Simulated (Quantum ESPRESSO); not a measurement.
# GaCo: valence-band photoemission, part 2 of 10

Wanted: projected DOS of GaCo, weighted into photoemission and X-ray emission spectra, at several levels of theory.

Quantum ESPRESSO 7.5; DFT, PBEsol, plane waves, ultrasoft GBRV pseudopotentials, scalar-relativistic (the session's first sound run).

So far. Step 2 (The base run: self-consistent run): The run ends at a pressure of -7.91 GPa.

## (3) The base run: levels for the DOS

The levels for the density of states are solved on the fixed potential, without another SCF cycle.

nscf.in reads:

```
&control
  calculation = 'nscf'
  prefix = 'pes'
  outdir = './tmp'
  pseudo_dir = './pp'
  verbosity = 'high'
/
&system
  ibrav = 0
  nat = 2
  ntyp = 2
  ecutwfc = 40.0
  ecutrho = 200.0
  occupations = 'smearing'
  nbnd = 27
  smearing = 'fd'
  degauss = 0.00367
  nspin = 2
  starting_magnetization(2) = 0.118
/
&electrons
  conv_thr = 1.2e-08
  mixing_beta = 0.3
  electron_maxstep = 120
  diago_full_acc = .true.
/
ATOMIC_SPECIES
Ga 69.7230 ga_pbesol_v1.4.uspp.F.UPF
Co 58.9332 co_pbesol_v1.2.uspp.F.UPF
CELL_PARAMETERS angstrom
 2.878000000 0.000000000 0.000000000
 0.000000000 2.878000000 0.000000000
 0.000000000 0.000000000 2.878000000
ATOMIC_POSITIONS crystal
Ga 0.500000000 0.500000000 0.500000000
Co 0.000000000 0.000000000 0.000000000
K_POINTS automatic
20 20 20 0 0 0
```

Run with:

```sh
$ OMP_NUM_THREADS=1 mpirun -n 4 pw.x -nk 4 -in nscf.in > nscf.out
```

The program printed:

```text
[banner, memory and clock lines left out]
Program PWSCF v.7.5 starts

          URL

     Atomic positions and unit cell read from directory:
     ./tmp/pes.save/

     Message from routine setup:
     using ibrav=0 with symmetry is DISCOURAGED, use correct ibrav instead

     G-vector sticks info

     bravais-lattice index     =            0
     lattice parameter (alat)  =       5.4386  a.u.
     unit-cell volume          =     160.8677 (a.u.)^3
     number of atoms/cell      =            2
     number of atomic types    =            2
     number of electrons       =        36.00
     number of Kohn-Sham states=           27
     kinetic-energy cutoff     =      40.0000  Ry
     charge density cutoff     =     200.0000  Ry
     Exchange-correlation= SLA  PW   PSX  PSC
                           (   1   4  10   8   0   0   0)

     celldm(1)=   5.438632  celldm(2)=   0.000000  celldm(3)=   0.000000
     celldm(4)=   0.000000  celldm(5)=   0.000000  celldm(6)=   0.000000

     crystal axes: (cart. coord. in units of alat)
               a(1) = (   1.000000   0.000000   0.000000 )
               a(2) = (   0.000000   1.000000   0.000000 )
               a(3) = (   0.000000   0.000000   1.000000 )

     reciprocal axes: (cart. coord. in units 2 pi/alat)
               b(1) = (  1.000000  0.000000  0.000000 )
               b(2) = (  0.000000  1.000000  0.000000 )
               b(3) = (  0.000000  0.000000  1.000000 )

     PseudoPot. # 1 for Ga read from file:
     ./pp/ga_pbesol_v1.4.uspp.F.UPF
     Pseudo is Ultrasoft + core correction, Zval = 19.0
     Generated by new atomic code, or converted to UPF format
     Using radial grid of  871 points,  6 beta functions with:
                l(1) =   0
                l(2) =   0
                l(3) =   1
                l(4) =   1
                l(5) =   2
                l(6) =   2
     Q(r) pseudized with  8 coefficients,  rinner =    1.250   1.250   1.250
                                                       1.250   1.250

     PseudoPot. # 2 for Co read from file:
     ./pp/co_pbesol_v1.2.uspp.F.UPF
     Pseudo is Ultrasoft + core correction, Zval = 17.0
     Generated by new atomic code, or converted to UPF format
     Using radial grid of  863 points,  6 beta functions with:
                l(1) =   0
                l(2) =   0
                l(3) =   1
                l(4) =   1
                l(5) =   2
                l(6) =   2
     Q(r) pseudized with  8 coefficients,  rinner =    1.200   1.200   1.200
                                                       1.200   1.200

     atomic species   valence    mass     pseudopotential
     Ga               19.00    69.72300     Ga( 1.00)
     Co               17.00    58.93320     Co( 1.00)

     Starting magnetic structure
     atomic species   magnetization
     Ga              0.000
     Co              0.118

     48 Sym. Ops., with inversion, found

                                    s                        frac. trans.

      isym =  1     identity

 cryst.   s( 1) = (     1          0          0      )
                  (     0          1          0      )
                  (     0          0          1      )

 cart.    s( 1) = (  1.0000000  0.0000000  0.0000000 )
                  (  0.0000000  1.0000000  0.0000000 )
                  (  0.0000000  0.0000000  1.0000000 )

      isym =  2     180 deg rotation - cart. axis [0,0,1]

 cryst.   s( 2) = (    -1          0          0      )
                  (     0         -1          0      )
                  (     0          0          1      )

 cart.    s( 2) = ( -1.0000000  0.0000000  0.0000000 )
                  (  0.0000000 -1.0000000  0.0000000 )
                  (  0.0000000  0.0000000  1.0000000 )

      isym =  3     180 deg rotation - cart. axis [0,1,0]

 cryst.   s( 3) = (    -1          0          0      )
                  (     0          1          0      )
                  (     0          0         -1      )

 cart.    s( 3) = ( -1.0000000  0.0000000  0.0000000 )
                  (  0.0000000  1.0000000  0.0000000 )
                  (  0.0000000  0.0000000 -1.0000000 )

      isym =  4     180 deg rotation - cart. axis [1,0,0]

 cryst.   s( 4) = (     1          0          0      )
                  (     0         -1          0      )
                  (     0          0         -1      )

 cart.    s( 4) = (  1.0000000  0.0000000  0.0000000 )
                  (  0.0000000 -1.0000000  0.0000000 )
                  (  0.0000000  0.0000000 -1.0000000 )

      isym =  5     180 deg rotation - cart. axis [1,1,0]

 cryst.   s( 5) = (     0          1          0      )
[...]
cart.    s( 5) = (  0.0000000  1.0000000  0.0000000 )
[...]
isym =  6     180 deg rotation - cart. axis [1,-1,0]

 cryst.   s( 6) = (     0         -1          0      )
[...]
cart.    s( 6) = (  0.0000000 -1.0000000  0.0000000 )
[...]
isym =  7      90 deg rotation - cart. axis [0,0,-1]

 cryst.   s( 7) = (     0         -1          0      )
[...]
cart.    s( 7) = (  0.0000000  1.0000000  0.0000000 )
[...]
isym =  8      90 deg rotation - cart. axis [0,0,1]

 cryst.   s( 8) = (     0          1          0      )
[...]
cart.    s( 8) = (  0.0000000 -1.0000000  0.0000000 )
[...]
isym =  9     180 deg rotation - cart. axis [1,0,1]

 cryst.   s( 9) = (     0          0          1      )
[...]
cart.    s( 9) = (  0.0000000  0.0000000  1.0000000 )
[...]
isym = 10     180 deg rotation - cart. axis [-1,0,1]

 cryst.   s(10) = (     0          0         -1      )
[...]
cart.    s(10) = (  0.0000000  0.0000000 -1.0000000 )
[...]
isym = 11      90 deg rotation - cart. axis [0,1,0]

 cryst.   s(11) = (     0          0         -1      )
[...]
cart.    s(11) = (  0.0000000  0.0000000  1.0000000 )
[...]
isym = 12      90 deg rotation - cart. axis [0,-1,0]

 cryst.   s(12) = (     0          0          1      )
[...]
cart.    s(12) = (  0.0000000  0.0000000 -1.0000000 )
[...]
isym = 13     180 deg rotation - cart. axis [0,1,1]

 cryst.   s(13) = (    -1          0          0      )
[...]
cart.    s(13) = ( -1.0000000  0.0000000  0.0000000 )
[...]
isym = 14     180 deg rotation - cart. axis [0,1,-1]

 cryst.   s(14) = (    -1          0          0      )
[...]
cart.    s(14) = ( -1.0000000  0.0000000  0.0000000 )
[...]
Check: negative core charge=   -0.000032
     Generating pointlists ...
     new r_m :   0.3572 (alat units)  1.9429 (a.u.) for type    1
     new r_m :   0.3572 (alat units)  1.9429 (a.u.) for type    2

     The potential is recalculated from file :
     ./tmp/pes.save/charge-density

     Starting wfcs are   25 randomized atomic wfcs +    2 random wfcs

     Band Structure Calculation
     Davidson diagonalization with overlap

     Computing kpt #:     1  of   143 on this pool

     Computing kpt #:     2  of   143 on this pool

     Computing kpt #:     3  of   143 on this pool

     Computing kpt #:     4  of   143 on this pool

     Computing kpt #:     5  of   143 on this pool

     Computing kpt #:     6  of   143 on this pool

     Computing kpt #:     7  of   143 on this pool

     Computing kpt #:     8  of   143 on this pool

     Computing kpt #:     9  of   143 on this pool

     Computing kpt #:    10  of   143 on this pool

     Computing kpt #:    11  of   143 on this pool

     Computing kpt #:    12  of   143 on this pool

     Computing kpt #:    13  of   143 on this pool

     Computing kpt #:    14  of   143 on this pool

     Computing kpt #:    15  of   143 on this pool

     Computing kpt #:    16  of   143 on this pool

[...]
Computing kpt #:   136  of   143 on this pool

     Computing kpt #:   137  of   143 on this pool

     Computing kpt #:   138  of   143 on this pool

     Computing kpt #:   139  of   143 on this pool

     Computing kpt #:   140  of   143 on this pool

     Computing kpt #:   141  of   143 on this pool

     Computing kpt #:   142  of   143 on this pool

     Computing kpt #:   143  of   143 on this pool

     ethr =  3.33E-11,  avg # of iterations = 26.1

     End of band structure calculation

 ------ SPIN UP ------------

          k = 0.0000 0.0000 0.0000 (   691 PWs)   bands (ev):

   -76.6353 -76.4454 -76.4454 -76.4454 -40.0843 -40.0843 -40.0843   2.7032
     2.7032   3.0587   3.0587   3.0587   5.6315  15.1991  15.1991  17.0354
    17.0354  17.0354  22.9058  22.9058  22.9058  28.7765  28.7765  30.1956
    40.5274  40.5274  40.5274

     occupation numbers
     1.0000   1.0000   1.0000   1.0000   1.0000   1.0000   1.0000   1.0000
     1.0000   1.0000   1.0000   1.0000   1.0000   1.0000   1.0000   1.0000
     1.0000   1.0000   0.0000   0.0000   0.0000   0.0000   0.0000   0.0000
     0.0000   0.0000   0.0000

          k = 0.0000 0.0000 0.0500 (   715 PWs)   bands (ev):

   -76.6353 -76.4459 -76.4459 -76.4459 -40.0852 -40.0842 -40.0842   2.7044
     2.7099   3.0562   3.0562   3.0593   5.6789  15.1913  15.2043  17.0021
    17.0021  17.0355  22.5159  22.9910  22.9910  28.7842  29.0548  30.4285
    40.0442  40.2961  40.2961

     occupation numbers
     1.0000   1.0000   1.0000   1.0000   1.0000   1.0000   1.0000   1.0000
     1.0000   1.0000   1.0000   1.0000   1.0000   1.0000   1.0000   1.0000
     1.0000   1.0000   0.0000   0.0000   0.0000   0.0000   0.0000   0.0000
     0.0000   0.0000   0.0000

          k = 0.0000 0.0000 0.1000 (   711 PWs)   bands (ev):

   -76.6354 -76.4459 -76.4459 -76.4456 -40.0880 -40.0840 -40.0840   2.7085
     2.7296   3.0490   3.0490   3.0609   5.8213  15.1590  15.2196  16.9091
    16.9091  17.0359  21.6066  23.2402  23.2402  28.8078  29.4318  31.3336
    39.0477  39.4364  39.4364

     occupation numbers
     1.0000   1.0000   1.0000   1.0000   1.0000   1.0000   1.0000   1.0000
[...]
0.0000   0.0000   0.0000

          k = 0.0000 0.0000 0.1500 (   703 PWs)   bands (ev):

[...]
37.9647  38.1729  38.1729

     occupation numbers
[...]
0.0000   0.0000   0.0000

          k = 0.0000 0.0000 0.2000 (   695 PWs)   bands (ev):

[...]
36.8211  36.8211  36.9332

     occupation numbers
[...]
0.0000   0.0000   0.0000

          k = 0.0000 0.0000 0.2500 (   683 PWs)   bands (ev):

[...]
35.4802  36.0023  36.5142

     occupation numbers
[...]
0.0000   0.0000   0.0000

          k = 0.0000 0.0000 0.3000 (   683 PWs)   bands (ev):

[...]
34.1824  35.1972  36.0921

     occupation numbers
[...]
0.0000   0.0000   0.0000

          k = 0.0000 0.0000 0.3500 (   687 PWs)   bands (ev):

[...]
32.9450  34.5376  35.0776

     occupation numbers
[...]
0.0000   0.0000   0.0000

          k = 0.0000 0.0000 0.4000 (   691 PWs)   bands (ev):

[...]
occupation numbers
[...]
k = 0.0000 0.0000 0.4500 (   695 PWs)   bands (ev):

[...]
occupation numbers
[...]
k = 0.0000 0.0000-0.5000 (   682 PWs)   bands (ev):

[...]
occupation numbers
[...]
k = 0.0000 0.0500 0.0500 (   715 PWs)   bands (ev):

[...]
occupation numbers
[...]
k = 0.0000 0.0500 0.1000 (   704 PWs)   bands (ev):

[...]
occupation numbers
[...]
k = 0.0000 0.0500 0.1500 (   698 PWs)   bands (ev):

[...]
occupation numbers
[...]
k = 0.0000 0.0500 0.2000 (   692 PWs)   bands (ev):

[...]
occupation numbers
[...]
k = 0.0000 0.0500 0.2500 (   687 PWs)   bands (ev):

[...]
occupation numbers
[...]
k = 0.0000 0.0500 0.3000 (   685 PWs)   bands (ev):

[...]
k = 0.0000 0.0500-0.5000 (   690 PWs)   bands (ev):

[...]
-76.
[... cut ...]
000 (   676 PWs)   bands (ev):

[...]
k = 0.1000 0.1000-0.5000 (   692 PWs)   bands (ev):

[...]
k = 0.1000 0.1500-0.5000 (   684 PWs)   bands (ev):

[...]
k = 0.1000 0.2000-0.5000 (   688 PWs)   bands (ev):

[...]
k = 0.1000 0.2500 0.2500 (   693 PWs)   bands (ev):

[...]
occupation numbers
[...]
k = 0.1000 0.2500 0.3000 (   697 PWs)   bands (ev):

[...]
occupation numbers
[...]
k = 0.1000 0.2500 0.3500 (   688 PWs)   bands (ev):

[...]
occupation numbers
[...]
k = 0.1000 0.2500 0.4000 (   691 PWs)   bands (ev):

[...]
occupation numbers
[...]
k = 0.1000 0.2500 0.4500 (   687 PWs)   bands (ev):

[...]
35.2500  36.7308  39.1544

     occupation numbers
[...]
0.0000   0.0000   0.0000

          k = 0.1000 0.2500-0.5000 (   692 PWs)   bands (ev):

[...]
35.5873  36.3469  39.5362

     occupation numbers
[...]
0.0000   0.0000   0.0000

          k = 0.1000 0.3000 0.3000 (   694 PWs)   bands (ev):

[...]
33.1772  38.7740  39.2941

     occupation numbers
[...]
0.0000   0.0000   0.0000

          k = 0.1000 0.3000 0.3500 (   692 PWs)   bands (ev):

   -76.6295 -76.4474 -76.4461 -76.4455 -40.1094 -40.1035 -40.0806   2.8351
     2.8587   2.9563   2.9765   3.0630   9.5587  14.1077  14.9426  15.9768
    16.4390  16.6538  18.4924  20.6547  25.3763  25.8873  31.6011  32.5243
    33.6388  38.5932  39.2430

     occupation numbers
     1.0000   1.0000   1.0000   1.0000   1.0000   1.0000   1.0000   1.0000
     1.0000   1.0000   1.0000   1.0000   1.0000   1.0000   1.0000   1.0000
     1.0000   1.0000   0.0000   0.0000   0.0000   0.0000   0.0000   0.0000
     0.0000   0.0000   0.0000

          k = 0.1000 0.3000 0.4000 (   688 PWs)   bands (ev):

   -76.6291 -76.4473 -76.4463 -76.4455 -40.1136 -40.1031 -40.0802   2.8163
     2.8633   2.9431   2.9759   3.0929  10.1083  13.5482  15.0742  15.9192
    16.5178  16.6763  18.1425  21.01
```

Wall time 30 s (4 MPI ranks of Arm Neoverse V1, shared host).

Numbers from this step:

- Fermi energy: 17.77 eV

(Part 2 of 10 ends here.)

[Logs are printed without paths, hosts, clocks, repeated set-up lines and the standing remarks that a program may print on its own settings, such as how far it seeks lower states.]

[Hosts, paths, dates, database ids (printed as entryN), source tags and the programs' standing remarks are cut or masked in the printed files.]

[Maps of the electrostatic potential energy from the unnamed code leave out the sawtooth potential of an applied field or a dipole correction, so their vacuum need not be flat; work functions include it.]

[Peak lists hold at most the 14 tallest peaks of each spectrum; further lines can be left out.]
